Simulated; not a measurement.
# Bands by layer and vacuum level of TiN(100) with 1 of 4 top-layer N replaced by C, part 3 of 3

Wanted: the bands by layer, the work function or ionisation potential, and valence spectra of TiN(100) with 1 of 4 top-layer N replaced by C.

DFT, PBE, plane-wave PAW, default files, scalar-relativistic.

So far, work function, upper face (eV): step 2 (relaxation) 3.08.

### 3. Layer-resolved bands, DOS and potential (continued)

Simulated valence spectra by photon energy, shown to 13 eV, since a deeper line would dwarf them at some energies; the 100 % can be that line's tail at the edge; this run's widths, added to any smearing of the DOS itself: Gaussian 0.45 eV, Lorentzian 0.2 eV plus 0.03 an eV of depth. Intensity against binding energy, zero at the Fermi level; values in % of the maximum within 13 eV:

```csv
binding energy (eV),21.2 eV,150 eV,1486.7 eV,8047.8 eV
-1.0,1.18,1.89,2.51,1.39
-0.5,2.77,5.31,6.18,2.75
0.0,15.9,35.1,37.7,13.5
0.5,19.0,40.3,43.0,12.2
1.0,15.9,28.7,30.5,7.68
1.5,16.2,24.1,23.4,5.92
2.0,17.9,23.8,20.3,6.04
2.5,34.7,41.1,30.7,10.8
3.0,44.7,48.5,38.9,15.9
3.5,69.1,68.3,56.2,23.8
4.0,96.5,97.5,86.1,36.6
4.5,96.0,93.6,97.1,47.0
5.0,87.7,81.4,99.5,53.1
5.5,63.8,56.1,82.3,62.6
6.0,49.6,42.5,79.1,90.8
6.5,36.2,31.2,71.0,96.0
7.0,21.1,18.7,48.2,68.5
7.5,11.0,10.3,28.3,40.0
8.0,4.25,4.49,12.8,15.8
8.5,2.21,2.91,9.52,9.86
9.0,1.69,3.09,11.6,10.9
9.5,2.12,6.18,24.7,21.1
10.0,4.80,18.3,72.7,59.6
10.5,3.46,13.3,54.2,45.1
11.0,1.19,4.34,20.9,18.7
11.5,-,2.85,16.9,15.9
12.0,-,2.89,19.7,19.0
12.5,-,3.75,27.6,26.5
```

Maxima picked by a test of local sharpness, so broad peaks and shoulders can be missing; peaks within 0.45 eV of a curve's cut are left out. Valence peaks, by row:

```csv
photon energy (eV),binding energy (eV),height (% of the maximum within 13 eV),main shell,its share (%)
21.2,10.15,5.238,C 2s,57.25
21.2,4.25,100,N 2p,79.1
21.2,0.25,21.16,Ti 3d,67.89
150,14.5,67.57,N 2s,85.61
150,10.15,20.31,C 2s,67.27
150,4.2,100,Ti 3d,55.57
150,2.85,49.93,Ti 3d,72.21
150,0.25,46.63,Ti 3d,92.79
1487,15.05,567.4,N 2s,93.38
1487,10.15,80.89,C 2s,72.41
1487,6.1,79.55,Ti 4s,36.76
1487,4.9,100,Ti 3d,47.37
1487,0.25,49.62,Ti 3d,82.83
8048,15.1,586.6,N 2s,86.66
8048,10.15,66.29,C 2s,55.28
8048,6.3,100,Ti 4s,83.56
8048,0.2,16.01,Ti 4s,57.84
```

From the Fermi level. Planar mean, electrostatic potential against z:

```csv
z (Å),"planar mean, electrostatic potential (eV)"
0.0,2.77
0.5,2.60
1.0,2.45
1.5,2.42
2.0,2.42
2.5,2.42
3.0,2.41
3.5,2.40
4.0,2.37
4.5,2.30
5.0,2.09
5.5,1.45
6.0,-0.954
6.5,-10.3
7.0,-18.6
7.5,-10.6
8.0,-2.53
8.5,-7.64
9.0,-18.3
9.5,-13.8
10.0,-3.46
10.5,-5.24
11.0,-16.5
11.5,-16.6
12.0,-5.17
12.5,-4.56
13.0,-13.8
13.5,-17.5
14.0,-5.62
14.5,1.11
15.0,2.58
15.5,2.94
16.0,3.04
16.5,3.06
17.0,3.07
17.5,3.07
18.0,3.08
18.5,3.08
19.0,3.08
19.5,3.04
20.0,2.88
```

The intensity has structure finer than the step of the table below, so its rows give means over 1 eV, whole bins alone (the curve runs from -18.7 to 1.43 eV). Peaks (eV: height): C K -2.8: 99.0; C K, E along x -2.9: 86.7; C K, E along y -2.9: 86.7; C K, E along z -2.8: 137; Ti L-alpha -15.2: 18.2, -5.0: 99.8, -0.2: 94.8.

Shapes are the site's partial DOS without matrix elements, which overweights lines from ligand s bands. Table of intensity by emission energy less the core level's binding energy, zero at the Fermi level; means over each step; 7 of 9 lines; values in % of the unpolarised maximum:

```csv
emission energy less the core level's binding energy (eV),C K,"C K, E along x","C K, E along y","C K, E along z",Ti L-alpha,N K,"N K, E along x"
-18,0.0213,0.0211,0.0211,0.0217,0.626,0.0838,0.0837
-17,0.0357,0.0303,0.0303,0.0463,1.50,0.120,0.116
-16,0.0937,0.0759,0.0759,0.129,7.67,0.256,0.244
-15,0.172,0.208,0.208,0.0993,17.1,0.367,0.337
-14,0.127,0.168,0.168,0.0450,7.27,0.270,0.246
-13,0.0536,0.0567,0.0567,0.0476,1.55,0.225,0.226
-12,0.0609,0.0573,0.0573,0.0680,0.974,0.287,0.293
-11,0.119,0.0717,0.0717,0.214,1.40,0.422,0.436
-10,0.349,0.100,0.100,0.847,3.20,0.730,0.765
-9,0.157,0.145,0.145,0.183,1.90,1.13,1.17
-8,0.320,0.316,0.316,0.326,5.55,4.50,4.94
-7,1.25,1.30,1.30,1.17,23.6,24.8,26.7
-6,4.61,5.79,5.79,2.26,45.2,54.1,55.6
-5,6.54,8.15,8.15,3.32,90.4,90.9,93.5
-4,17.0,18.5,18.5,13.9,78.2,80.0,72.7
-3,61.8,57.4,57.4,70.5,36.7,23.5,23.7
-2,22.8,23.2,23.2,22.0,28.2,6.99,8.04
-1,7.57,8.01,8.01,6.69,52.6,5.53,5.48
0,2.87,2.70,2.70,2.66,55.1,4.58,4.76
```

Sums over each group's atoms; left-over states aren't shared out by site. Site centres, by row:

```csv
group,element,shell,occupied states,centre of occupied part (eV),centre up to the window's top (eV)
layer 1,C,2s,1.387,-9.669,-9.625
layer 1,C,2p,3.301,-3.046,-2.838
layer 1,Ti,4s,1.853,-9.717,-8.328
layer 1,Ti,3d,10.81,-4.264,-2.659
layer 1,N,2s,4.726,-14.08,-14.01
layer 1,N,2p,12.36,-4.202,-3.985
layer 2,Ti,4s,1.829,-11.31,-11.07
layer 2,Ti,3d,11.07,-4.654,-2.903
layer 2,N,2s,5.995,-15.13,-14.95
layer 2,N,2p,16.27,-5.242,-5.071
layer 3,N,2s,6.048,-15.04,-14.79
layer 3,N,2p,16.32,-5.14,-4.931
layer 3,Ti,4s,1.841,-11.46,-11.13
layer 3,Ti,3d,11,-4.74,-3.12
other layers,Ti,4s,1.837,-9.805,-7.041
other layers,Ti,3d,10.78,-4.223,-2.173
other layers,N,2s,6.258,-14.37,-14.26
other layers,N,2p,16.55,-4.468,-4.265
```

Shapes are the site's partial DOS without matrix elements, which overweights lines from ligand s bands. Emission peaks, by row:

```csv
line,energy (eV),height (%)
C K,-5.7,5.53
C K,-2.8,100
C K,-1.7,13.93
C K,-0.15,5.034
"C K, E along x",-5.7,6.912
"C K, E along x",-2.9,86.88
"C K, E along x",-1.65,15.83
"C K, E along y",-5.7,6.912
"C K, E along y",-2.9,86.88
"C K, E along y",-1.65,15.83
"C K, E along z",-3.5,22.08
"C K, E along z",-2.75,139.7
"C K, E along z",-1.25,9.101
Ti L-alpha,-15.2,18.25
Ti L-alpha,-4.95,100
Ti L-alpha,-2.8,38.06
Ti L-alpha,-0.2,95.36
N K,-4.95,100
N K,-4.35,94.83
N K,-0.15,8.602
"N K, E along x",-5.05,103
"N K, E along x",-0.2,9.315
"N K, E along y",-5.05,103
"N K, E along y",-0.2,9.315
"N K, E along z",-6.15,54.61
"N K, E along z",-4.85,95.83
"N K, E along z",-4.25,108.5
"N K, E along z",-1.25,6.105
"N K, E along z",-0.75,6.517
"N K, E along z",-0.15,6.287
```

The spectra weight each projected shell by its atomic cross section (Dirac–Hartree–Slater) and angular factor, for linear light with the analyser at 0° from the polarisation. Broadening, on top of any smearing of the DOS itself: a Gaussian of 0.45 eV and a Lorentzian of 0.2 eV plus 0.03 times the binding energy (full widths), Fermi edge at 300 K. Each atom is damped by exp[−depth/(λ cos θ)], θ = 75° from the normal, λ from the universal curve. Curves are cut 10 eV under the photon energy, above any shell that the free atom's threshold puts out of reach, or at the lower edge of the window: 11.2 eV at 21.2 eV, 18.7 eV at 150 eV, 18.7 eV at 1486.7 eV and 18.7 eV at 8047.8 eV. A star in tables and legends marks shells that hold the states left over by the projection (0.7 % of the filled ones), a stand-in for orbitals that the files don't project on. Dipole terms alone, which is rough above 3 keV; no background, satellites or final-state effects.

How the area divides among the shells (%):

```csv
shell,21.2 eV,150 eV,1486.7 eV,8047.8 eV
C 2s,1.0,3.2,3.9,2.6
C 2p,8.9,1.6,0.1,0.0
Ti 4s,0.2,0.9,9.1,26.3
Ti 3d,22.1,49.8,12.6,1.1
N 2s,0.0,22.6,69.3,69.1
N 2p,67.7,21.8,4.2,0.6
```

Regions along c: top from 11.8 to 17.5 Å, middle from 8.6 to 11.8 Å.

The largest force component on a free atom is 0.022 eV/Å, so the atoms are at rest for these settings too. The starting moments died away, so the state found is non-magnetic. At the Fermi level the DOS is 20.30 states/eV a cell, and on the broadened curves Ti 3d holds 82 % of the total there.

### 4. Summary of results

| Quantity | Value |
| --- | --- |
| work function | 3.08 eV (other face 2.42 eV) |
| Ti 3d centre of the filled part above −10 eV, from the plotted curve, layer 1 | -3.27 eV |
| Ti 3d centre of the filled part above −10 eV, from the plotted curve, layer 3 | -3.62 eV |

In words: The Fermi level of TiN(100) with 1 of 4 top-layer N replaced by C lies 3.08 eV (other face 2.42 eV) below the vacuum. Only the strongest levels a point were stored, too few to count surface states. At 21.2 eV the valence spectrum has its highest listed peak within 10.8 eV at 4.2 eV (N 2p). At 1486.7 eV the valence spectrum has its highest listed peaks within 13 eV at 0.2 eV (Ti 3d), 4.9 eV (mixed, Ti 3d leading), 6.1 eV (mixed, Ti 4s leading) and 10.2 eV (C 2s), and the deeper N 2s line at 15.1 eV is higher still. The shell named is the one with most of the intensity, cross sections included, not always the one with most states there. In the main run, from 1486.7 eV towards hard X-rays the Ti 4s share grows by 17 points, as its cross section falls more slowly with photon energy than those of the shells it gains on. The slab's own atoms span 6.5 Å, so bulk bands appear as a few quantum-well levels, and states of the two faces can mix. The program warns of density or levels in the vacuum in some of these runs, so vacuum levels and energy differences can be a little off.

What the underlying runs cost (PBE, spin-polarised, Ti16CN15, 32 atoms, k-mesh 6×6×1, cutoff 420 eV), all on 4 threads of Intel Xeon at 2.80GHz (Skylake/Cascade Lake), shared host:

| run | wall time |
| --- | --- |
| relaxation of atoms | 6.5 min |
| SCF, states at listed k-points and DOS | 12 min |

[Logs are printed without paths, hosts, clocks, repeated set-up lines and the standing remarks that a program may print on its own settings, such as how far it seeks lower states.]

[Hosts, paths, dates, database ids (printed as entryN), source tags and the programs' standing remarks are cut or masked in the printed files.]

[Maps of the electrostatic potential energy from the program leave out the sawtooth potential of an applied field or a dipole correction, so their vacuum need not be flat; work functions include it.]
